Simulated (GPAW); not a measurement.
# A GW chain in GPAW: TlSe (GaSe-type monolayer)

Aim: the G0W0 gap of TlSe (GaSe-type monolayer) on LDA, step by step.

Main program and level: GPAW 26.7.0; LDA and many-body steps on it, plane waves.

### Step 1. The structure

The cell holds 4 atoms: 2 Tl and 2 Se. Its edges and angles: a = 4.055 Å, b = 4.055 Å, c = 16.100 Å, α = 90.0°, β = 90.0°, γ = 120.0°. Vacuum lies along c.

The start is a generated structure, not a measured one. Spin-orbit coupling is left out unless a step names it.

### Step 2. Relaxation

This step: GPAW 26.7.0; DFT, LDA, plane waves, PAW.

Gaps follow bond lengths, so the structure is brought to rest first.

Contents of run.py:

```python
import json
import numpy as np
from gpaw.mpi import world
from ase import Atoms
from ase.constraints import FixSymmetry
from ase.filters import FrechetCellFilter
from ase.optimize import BFGS
from gpaw import GPAW, PW, FermiDirac

atoms = Atoms(['Tl', 'Tl', 'Se', 'Se'],
    cell=[[4.0547540000, 0.0000000000, 0.0000000000],
      [-2.0273770000, 3.5115199701, 0.0000000000],
      [0.0000000000, 0.0000000000, 16.1000000000]],
    scaled_positions=[[0.3333333333, 0.6666666667, 0.5900621118],
      [0.3333333333, 0.6666666667, 0.4099378882],
      [0.6666666667, 0.3333333333, 0.6570090683],
      [0.6666666667, 0.3333333333, 0.3429909317]],
    pbc=(True, True, False))
atoms.set_constraint(FixSymmetry(atoms))
atoms.calc = GPAW(mode=PW(550),
    xc='LDA',
    kpts={'size': (9, 9, 1), 'gamma': True},
    occupations=FermiDirac(0.02),
    convergence={'density': 1e-5},
    txt='relax.txt')
steps = []
opt = BFGS(FrechetCellFilter(atoms, mask=[1, 1, 0, 0, 0, 1]), logfile='bfgs.log')
opt.attach(lambda: steps.append([atoms.get_potential_energy(), atoms.cell[:], atoms.positions.copy(), atoms.get_forces()]))
converged = opt.run(fmax=0.03, steps=50)
res = {'converged': bool(converged), 'steps': steps, 'cell': atoms.cell[:], 'frac': atoms.get_scaled_positions()}

if world.rank == 0:
    with open('result.json', 'w') as f:
        json.dump(res, f, default=lambda x: x.tolist())
```

Launch:

```bash
> mpirun -n 8 gpaw python run.py
```

Numbers of over 12 decimals in the logs are rounded to 6 here.

The program printed:

```text
Step     Time          Energy          fmax
BFGS:    0       -14.926556        1.730895
BFGS:    1       -15.068970        1.246984
BFGS:    2       -15.222534        0.194780
[...]
BFGS:   11       -15.249612        0.030240
BFGS:   12       -15.249663        0.005019
```

Run time: 2.4 min. Hardware: 8 MPI ranks of Arm Neoverse N1, shared host; peak memory 2.1 GiB.

Relaxation path:

```csv
step,energy less that of the first step (eV),largest force (eV/Å)
1,0.0000,1.7309
2,-0.1425,1.2470
3,-0.2960,0.1948
4,-0.2981,0.2091
5,-0.3091,0.2017
6,-0.3158,0.1585
7,-0.3185,0.1152
8,-0.3193,0.0658
9,-0.3205,0.0449
10,-0.3217,0.0610
11,-0.3227,0.0724
12,-0.3231,0.0302
13,-0.3232,0.0050
```

The atoms that moved most (Å):

| atom | dx | dy | dz | length |
| --- | --- | --- | --- | --- |
| Se4 | 0.000 | 0.000 | -0.166 | 0.166 |
| Se3 | 0.000 | 0.000 | 0.166 | 0.166 |
| Tl2 | 0.000 | 0.000 | 0.061 | 0.061 |
| Tl1 | 0.000 | 0.000 | -0.061 | 0.061 |

Final coordinates:

```xyz
4
Lattice="4.0468 0.0000 0.0000 -2.0234 3.5046 0.0000 0.0000 0.0000 16.1000" Properties=species:S:1:pos:R:3
Tl    0.0000    2.3364    9.4386
Tl    0.0000    2.3364    6.6614
Se    2.0234    1.1682   10.7440
Se    2.0234    1.1682    5.3560
```

### Step 3. Ground state

The ground-state density comes first.

Contents of run.py:

```python
import json
import numpy as np
from gpaw.mpi import world
from ase import Atoms
from gpaw import GPAW, PW, FermiDirac

atoms = Atoms(['Tl', 'Tl', 'Se', 'Se'],
    cell=[[4.0467537578, 0.0000000000, 0.0000000000],
      [-2.0233768789, 3.5045915572, 0.0000000000],
      [0.0000000000, 0.0000000000, 16.1000000000]],
    scaled_positions=[[0.3333333333, 0.6666666667, 0.5862507802],
      [0.3333333333, 0.6666666667, 0.4137492198],
      [0.6666666667, 0.3333333333, 0.6673265184],
      [0.6666666667, 0.3333333333, 0.3326734816]],
    pbc=(True, True, False))
calc = GPAW(mode=PW(450),
    xc='LDA',
    kpts={'size': (9, 9, 1), 'gamma': True},
    occupations=FermiDirac(0.001),
    nbands=-8,
    convergence={'density': 1e-6, 'bands': -3},
    maxiter=100,
    txt='gs.txt')
atoms.calc = calc
res = {'energy': atoms.get_potential_energy()}
kpts = calc.get_ibz_k_points()
res['kpts'] = kpts
res['eigenvalues'] = [calc.get_eigenvalues(kpt=k) for k in range(len(kpts))]
res['n_electrons'] = calc.get_number_of_electrons()
calc.write('gs.gpw')

if world.rank == 0:
    with open('result.json', 'w') as f:
        json.dump(res, f, default=lambda x: x.tolist())
```

Launch:

```bash
> mpirun -n 8 gpaw python run.py
```

The program printed:

```text
__  _  _
 | _ |_)|_||  |
 |__||  | ||/\| - 26.7.0

Input parameters:
  mode=PW(ecut=450.000000),
  convergence={'density': 1e-06, 'bands': -3},
  kpts=MonkhorstPack(size=(9, 9, 1), gamma=True),
  maxiter=100,
  nbands=-8,
  occupations=Occupations(name='fermi-dirac', width=0.001, fixmagmom=False),
  xc=XC(name='LDA')
  [... matrices ...]
Diagonalizing LCAO Hamiltonian
Converting LCAO to pw mode

            Se
        Tl

        Tl

            Se

Atoms  # Å, Bohr magnetons
|   | symbol |         x |        y |         z |    initial magnetic moments |
| 0 |     Tl | -0.000000 | 2.336394 |  9.438638 | ( 0.0000,  0.0000,  0.0000) |
| 1 |     Tl | -0.000000 | 2.336394 |  6.661362 | ( 0.0000,  0.0000,  0.0000) |
| 2 |     Se |  2.023377 | 1.168197 | 10.743957 | ( 0.0000,  0.0000,  0.0000) |
| 3 |     Se |  2.023377 | 1.168197 |  5.356043 | ( 0.0000,  0.0000,  0.0000) |

Unit cell  # Å
| periodic |         x |        y |         z |   lengths |     angles |
|      yes |  4.046754 | 0.000000 |  0.000000 |  4.046754 |  90.000000 |
|      yes | -2.023377 | 3.504592 |  0.000000 |  4.046754 |  90.000000 |
|       no |  0.000000 | 0.000000 | 16.100000 | 16.100000 | 120.000000 |

Number of symmetries: 12
Symmetry operations  # r_c * U_cc + t_c -> r_c
|    | kind |            matrix            |
|  0 |  σ   |  1, 1, 0,  0,-1, 0,  0, 0, 1 |
|  1 |  C2  |  1, 1, 0,  0,-1, 0,  0, 0,-1 |
|  2 |  E   |  1, 0, 0,  0, 1, 0,  0, 0, 1 |
|  3 |  σ   |  1, 0, 0,  0, 1, 0,  0, 0,-1 |
|  4 |  C3  |  0, 1, 0, -1,-1, 0,  0, 0, 1 |
|  5 |  S3  |  0, 1, 0, -1,-1, 0,  0, 0,-1 |
|  6 |  σ   |  0,-1, 0, -1, 0, 0,  0, 0, 1 |
|  7 |  C2  |  0,-1, 0, -1, 0, 0,  0, 0,-1 |
|  8 |  σ   | -1, 0, 0,  1, 1, 0,  0, 0, 1 |
|  9 |  C2  | -1, 0, 0,  1, 1, 0,  0, 0,-1 |
| 10 |  C3  | -1,-1, 0,  1, 0, 0,  0, 0, 1 |
| 11 |  S3  | -1,-1, 0,  1, 0, 0,  0, 0,-1 |

BZ-sampling:
  Number of BZ points: 81
  Number of IBZ points: 12

  Monkhorst-Pack size: [9, 9, 1]
  Monkhorst-Pack shift: [0, 0, 0]

K-points  # in reciprocal-cell coordinates
|     |                                coordinates |     weight |
|   0 | (  0.00000000,   0.00000000,   0.00000000) | 0.01234568 |
|   1 | (  0.11111111,   0.00000000,   0.00000000) | 0.07407407 |
|   2 | (  0.22222222,  -0.11111111,   0.00000000) | 0.07407407 |
|   3 | (  0.22222222,   0.00000000,   0.00000000) | 0.07407407 |
|   4 | (  0.33333333,  -0.11111111,   0.00000000) | 0.14814815 |
|   5 | (  0.33333333,   0.00000000,   0.00000000) | 0.07407407 |
|   6 | (  0.33333333,   0.33333333,   0.00000000) | 0.02469136 |
|   7 | (  0.44444444,  -0.22222222,   0.00000000) | 0.07407407 |
|   8 | (  0.44444444,  -0.11111111,   0.00000000) | 0.14814815 |
|   9 | (  0.44444444,   0.00000000,   0.00000000) | 0.07407407 |
| ... |                                            |            |
|  11 | (  0.44444444,   0.44444444,   0.00000000) | 0.07407407 |

Plane wave coefficients: 4967
Cutoff: 450.000000 eV

Spin-components: 1 (collinear spins)
Bands:           27
Projectors:      22
Spin-degeneracy: 2
Datatype:        complex128

  Storage: CPU
  Wave functions: 25_386_048 bytes (3_173_256 per core)
  Projectors: 22_565_376 bytes (2_820_672 per core)
  [... matrices ...]
Parallelization:
  kpt:    4
  domain: 2
  band:   1

Density:
  Valence electrons: 38.0
  Components: 1
  Grid points: [20 20 80]
  Charge: 0.0  # |e|

Potential:
  Grid points: [20 20 80]

species:
  Tl:
    name:    Thallium
    Z:       81.0
    valence: 13
    core:    68
    charge:  0.0  # [|e|]
    compensation charges:
      type: gauss
      rc: 0.38  # [Å]
      lmax: 2
    cutoffs:
      filter: 2.11  # [Å]
      core: 2.55  # [Å]
    projectors
    | kind |    occ | energy [eV] | rcut [Å] |
    |   6s |  2.000 |      -9.777 |    1.212 |
    |   6p |  1.000 |      -2.584 |    1.270 |
    |   5d | 10.000 |     -15.654 |    1.191 |
    |    s |        |      17.435 |    1.212 |
    |    p |        |      24.627 |    1.270 |
    |    d |        |      11.557 |    1.191 |

    Using partial waves for Tl as LCAO basis

  Se:
    name:    Selenium
    Z:       34.0
    valence: 6
    core:    28
    charge:  0.0  # [|e|]
    compensation charges:
      type: gauss
      rc: 0.27  # [Å]
      lmax: 2
    cutoffs:
      filter: 1.77  # [Å]
      core: 2.67  # [Å]
    projectors
    | kind |    occ | energy [eV] | rcut [Å] |
    |   4s |  2.000 |     -17.472 |    0.847 |
    |   4p |  4.000 |      -6.656 |    1.005 |
    |    s |        |       9.739 |    0.847 |
    |    p |        |      20.555 |    1.005 |
    |    d |        |       0.000 |    0.847 |

    Using partial waves for Se as LCAO basis

Reference energy: -1231530.022317  # eV

eigensolver:
  PPCG
  Converge bands: -3
  niter=2

density mixing:
  MSR1-Mixer
  Pratt-step length: 0.05
  Maximum mixing coefficient: 0.75
  Old densities: 10
  SVD Regularization: 0.005
  Good broyden scale: 1.0
  Trust region scale: 1.0
  Backstep threshold: 4.0
  History deletion threshold: 6.0
  Fourier metric: weight=20.0, sigma=0.015

occupation numbers:
  Fermi-Dirac:
    width: 0.0010  # eV

poisson solver:
  ecut: 3600.000000  # eV

xc functional:
  name: None

Initialization done in: 1.378 s

convergence criteria:
- Maximum integral of absolute [dens]ity change: 1e-06 electrons / valence electron
- Maximum [total energy] change in last 3 cyles: 0.0005 eV / valence electron
- Maximum integral of absolute [eigenst]ate change: 4e-08 eV^2 / valence electron
maximum number of iterations: 100

SCF iterations
|iter     |     time |      energy | eigst |  dens |
|iter:   1|  |  -15.570792 | +0.40 |       |
|iter:   2|  |  -15.471445 | -1.16 | -1.28 |
|iter:   3|  |  -15.196903 | -1.47 | -1.33 |
|iter:   4|  |  -15.164457 | -2.04 | -1.69 |
|iter:   5|  |  -15.165519 | -2.94 | -2.12 |
|iter:   6|  |  -15.163127c| -3.15 | -2.41 |
|iter:   7|  |  -15.163158c| -4.68 | -3.29 |
|iter:   8|  |  -15.163165c| -5.58 | -3.83 |
|iter:   9|  |  -15.163165c| -6.48 | -4.41 |
|iter:  10|  |  -15.163166c| -7.20 | -4.92 |
|iter:  11|  |  -15.163166c| -7.57c| -5.37 |
|iter:  12|  |  -15.163166c| -7.99c| -5.71 |
|iter:  13|  |  -15.163166c| -8.25c| -6.31c|

Converged in 13 steps
SCF loop duration: 7.213 s (0.555 s/step)
Energy contributions relative to reference atoms: (reference = -1231530.022317)
  [... matrices ...]
Energy contributions:
  Kinetic:          24.969872
  Coulomb:         -22.792025
  Zero:              0.054593
  External:          0.000000
  Xc:              -17.395606
  Entropy:          -0.000000
  Spinorbit:         0.000000
  ----------------------------
  Free energy:     -15.163166
  Extrapolated:    -15.163166

dipole moment: (-1.627083, 0.939436, 0.000135)  # |e|*Ang

Fermi level: -0.415
Eigenvalues  # (at kpt = [0.000, 0.000, 0.000])
| band index |      eig [eV] | occ [0-2] |
|          0 |       -13.662 |     2.000 |
|        ... |               |           |
|         11 |       -11.090 |     2.000 |
|         12 |        -7.090 |     2.000 |
|         13 |        -4.517 |     2.000 |
|         14 |        -1.158 |     2.000 |
|         15 |        -1.158 |     2.000 |
|         16 |        -1.042 |     2.000 |
|         17 |        -1.042 |     2.000 |
|         18 |        -0.909 |     2.000 |
|         19 |         0.038 |     0.000 |
|         20 |         1.587 |     0.000 |
|         21 |         4.313 |     0.000 |
|         22 |         4.313 |     0.000 |
|         23 |         4.760 |     0.000 |
|         24 |         5.281 |     0.000 |
|         25 |         5.716 |     0.000 |
|         26 |         5.716 |     0.000 |

Gap: 0.874 eV
Transition (v -> c):
  (s=0, k=1, n=18, [0.11, 0.00, 0.00]) -> (s=0, k=0, n=19, [0.00, 0.00, 0.00])
Direct/indirect transitions are different
Direct gap: 0.947 eV
Transition at: (s=0, k=0, n=18, [0.00, 0.00, 0.00])
vacuum-level: 5.331  # V
# Writing to gs.gpw (mode='')
  [... matrices ...]
```

It took 11 s on 8 MPI ranks; peak memory 1.4 GiB; 88 s of CPU time.

Numbers from this step:

| Item | Value |
| --- | --- |
| total energy | -15.16 eV |
| gap | 0.8740 eV |
| k of the valence top | 0.1111, 0, 0 |
| k of the conduction bottom | 0, 0, 0 |
| least direct gap | 0.9474 eV |

The gap is indirect, with the least direct gap 0.07 eV higher.

### Step 4. Empty states on the mesh, 6×6×1 mesh, 250 bands

The sums over transitions need many empty states on a uniform mesh; this step solves for them.

Contents of run.py:

```python
import json
import numpy as np
from gpaw.mpi import world
from gpaw import GPAW

calc = GPAW('gs.gpw').fixed_density(kpts={'size': (6, 6, 1), 'gamma': True},
    nbands=291,
    convergence={'bands': 250},
    txt='nscf.txt')
calc.write('full.gpw', mode='all')
res = {}
kpts = calc.get_ibz_k_points()
res['kpts'] = kpts
res['eigenvalues'] = [calc.get_eigenvalues(kpt=k) for k in range(len(kpts))]
res['n_electrons'] = calc.get_number_of_electrons()

if world.rank == 0:
    with open('result.json', 'w') as f:
        json.dump(res, f, default=lambda x: x.tolist())
```

Launch:

```bash
> mpirun -n 8 gpaw python run.py
```

The program printed:

```text
Diagonalizing LCAO Hamiltonian
Converting LCAO to pw mode
convergence criteria:
- Maximum integral of absolute [eigenst]ate change: 4e-08 eV^2 / valence electron
maximum number of iterations: 100

SCF iterations
|iter     |     time |      energy | eigst |  dens |
|iter:   1|  |             | +4.24 |       |
|iter:   2|  |             | +3.05 |       |
|iter:   3|  |             | +1.95 |       |
[...]
|iter:  18|  |             | -7.01 |       |
|iter:  19|  |             | -7.25 |       |
|iter:  20|  |             | -7.55c|       |
SCF steps: 20
  __  _  _
 | _ |_)|_||  |
 |__||  | ||/\| - 26.7.0

Input parameters:
  mode=PW(ecut=450.000000),
  convergence={'bands': 250},
  gpts=array([20, 20, 80]),
  kpts=MonkhorstPack(size=(6, 6, 1), gamma=True),
  maxiter=100,
  nbands=291,
  occupations=Occupations(name='fermi-dirac', width=0.001, fixmagmom=False),
  parallel={},
  xc=XC(name='LDA')
# Writing to full.gpw (mode='all')
  [... matrices ...]

timing:  # [seconds]
  Total: 0.207  # ━━━━━━━━━━━━━━━━━━━━━━━━━━━━━━━━━━━━━━━━━━━━━━━━━━━━━━━━━━━
```

Elapsed: 2 min, on 8 MPI ranks; peak memory 1.8 GiB.

This step gave:

```yaml
gap: 0.8763 eV
k_of_the_valence_top: 0.1667, 0, 0
k_of_the_conduction_bottom: 0, 0, 0
least_direct_gap: 0.9474 eV
k_points_computed: 7
lowest_point_of_the_top_converged_band_above_the_valence_top: 56.0221 eV
```

On this mesh the gap is 0.876 eV.

(Part 1 of 2 ends here.)

[Paths, hosts, dates, memory and timing lines, banners, echoed tables and standing remarks are left out of the program output.]

[Logs are printed without paths, hosts, clocks, repeated set-up lines and the standing remarks that a program may print on its own settings, such as how far it seeks lower states.]

[Runs of the session that timed out or met a known fault of the program may be left out.]

[Hosts, paths, dates, database ids (printed as entryN), source tags and the programs' standing remarks are cut or masked in the printed files.]
